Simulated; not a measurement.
# Random alloy of the diamond Si-Ge line, x = 0.625 (64 atoms), relaxed: mesh and functional compared

Which bonds does the relaxation leave, and how do the Kohn-Sham gap, forces and pressure change with k-mesh and functional?

Calculated with an electronic-structure code: Kohn-Sham DFT, PBE, PAW (set soft_2), plane waves; cutoff 420 eV, Γ point, fermi-dirac smearing of 0.025 eV.

**The cell**

The cell holds 64 atoms: 24 Si and 40 Ge. Cell: a = 11.302 Å, b = 11.302 Å, c = 11.302 Å, α = 90.0°, β = 90.0°, γ = 90.0°. It derives from Si (diamond Si-Ge) and Ge, repeated 2×2×2. Diamond Si-Ge: 64 atoms, 40 of 64 Si sites given to Ge at random, cell and internal coordinates interpolated linearly between the end members (Vegard's rule); not relaxed, displaced by a Gaussian of 0.02 Å. Lattice constants are starting values near those of PBE.

Cell and atoms were relaxed with PBE. The walk converged after 3 steps by the program's count, with a largest force component of 0.0192 eV/Å; it began at an r.m.s. force component of 0.39 eV/Å. The edges went from 11.302, 11.302, 11.302 to 11.285, 11.290, 11.291 Å, and the volume from 22.556 to 22.476 Å³ an atom (-0.4 %).

The input of the reference single point:

```yaml
crystal:
  lattice:
    - [11.28458, 0.00079, -0.00264]
    - [0.00079, 11.28963, -0.00178]
    - [-0.00264, -0.00178, 11.29112]
  atoms:
    - { symbol: Si, position: [0.00411, 0.99951, 0.99865] }
    - { symbol: Si, position: [0.12455, 0.12252, 0.12258] }
    - { symbol: Ge, position: [0.0018, 0.24818, 0.24652] }
    - { symbol: Ge, position: [0.12627, 0.37468, 0.37426] }
    [... 58 atom lines left out ...]
    - { symbol: Ge, position: [0.74755, 0.7505, 0.50487] }
    - { symbol: Si, position: [0.87347, 0.87312, 0.6276] }
kpoints:
  mp_grid: { grid: [1, 1, 1] }
hamiltonian:
  xc: pbe
scf:
  occupations: { method: fermi_dirac, width: 0.025 }
output:
  forces: true
  stress: true
  populations: true
  dos:
    method: { smearing: { sigma: 0.08 } }
    de: 0.05
    projected: { site_lists: { Ge: [Ge], Si: [Si] } }
  eigenvalues: true
  write_density: true
  write_potential: true
  volumetric_format: npy
```

**Bonds after relaxation**

Bonds by pair of elements; cutoffs follow the first minimum of g(r), held within bounds set by covalent radii, and pairs that aren't listed don't count as bonded:

```tsv
pair A-B	cutoff (Å)	bonds	mean length (Å)	spread (Å)	shortest (Å)	B about A	A about B
Ge-Ge	2.88	52	2.48	0.009	2.46	2.6	2.6
Ge-Si	2.83	56	2.43	0.008	2.42	1.4	2.33
Si-Si	2.83	20	2.39	0.007	2.37	1.67	1.67
```

How many atoms have how many bonded neighbours:

```tsv
element	mean	4
Ge	4	40
Si	4	24
```

**Levels of theory**

Single points at the relaxed geometry:

```
functional  k-mesh  Kohn-Sham gap (eV)  pressure (GPa)  r.m.s. force component (eV/Å)  SCF cycles     time
       PBE   1×1×1               0.363            0.00                          0.005           9     20 s
       PBE   2×2×2               0.369           -0.22                          0.016          10  3.3 min
     HSE06   1×1×1               1.064           -2.14                          0.035          27  6.1 min
    r2SCAN   1×1×1               0.634           -2.38                          0.038           8     47 s
    PBEsol   1×1×1               0.291           -2.48                          0.023           8     18 s
```

The gap is that between the highest filled and lowest empty Kohn-Sham level on the run's k-points. Cutoffs: 420 eV for PBE, HSE06 and PBEsol; 500 eV for r2SCAN. Times come from shared hosts and are rough.

**Findings**

The Kohn-Sham gap is 0.36 eV with PBE on the 1×1×1 mesh and 0.37 eV on 2×2×2. On the 1×1×1 mesh HSE06 changes the gap by +0.70 eV against PBE. Carrying that shift over to the 2×2×2 mesh gives 0.37 + 0.70 = 1.07 eV, an estimate that takes the shift to be alike at all k-points. On the reference's mesh the gap changes with r2SCAN by +0.27 eV and PBEsol by -0.07 eV. Against the reference the pressure changes with HSE06 by -2.1 GPa, r2SCAN by -2.4 GPa and PBEsol by -2.5 GPa; a negative change means a smaller volume than PBE would take. The denser mesh moves the energy by -119.9 meV/atom and the pressure by -0.22 GPa, so the reference mesh, on which the relaxation ran, isn't converged.

Limits: All single points share the geometry relaxed with PBE. One random arrangement of the atoms on their sites. In some runs the program notes that it cut back its work space to fit the memory limit, the exchange threshold is loose for the stress and the SCF threshold is loose for the stress. Spin–orbit coupling is left out; it splits the top valence bands of compounds with Ge, As, Se, Sb or Te and narrows their gaps.

Measured cost of this study's runs, whether or not they are used above (Si3Ge5, 64 atoms), all on 4 threads of Arm Neoverse V2, shared host:

| run | level | k-mesh | cutoff | wall time |
| --- | --- | --- | --- | --- |
| SCF | PBE | 1×1×1 | 420 eV | 11 s |
| cell relaxation | PBE | 1×1×1 | 420 eV | 46 s |
| SCF and DOS | PBE | 1×1×1 | 420 eV | 20 s |
| SCF and DOS | PBE | 2×2×2 | 420 eV | 3.3 min |
| SCF and DOS | HSE06 | 1×1×1 | 420 eV | 6.1 min |
| SCF and DOS | r2SCAN | 1×1×1 | 500 eV | 47 s |
| SCF and DOS | PBEsol | 1×1×1 | 420 eV | 18 s |

[Logs are printed without paths, hosts, clocks, repeated set-up lines and the standing remarks that a program may print on its own settings, such as how far it seeks lower states.]

[Hosts, paths, dates, database ids (printed as entryN), source tags and the programs' standing remarks are cut or masked in the printed files.]
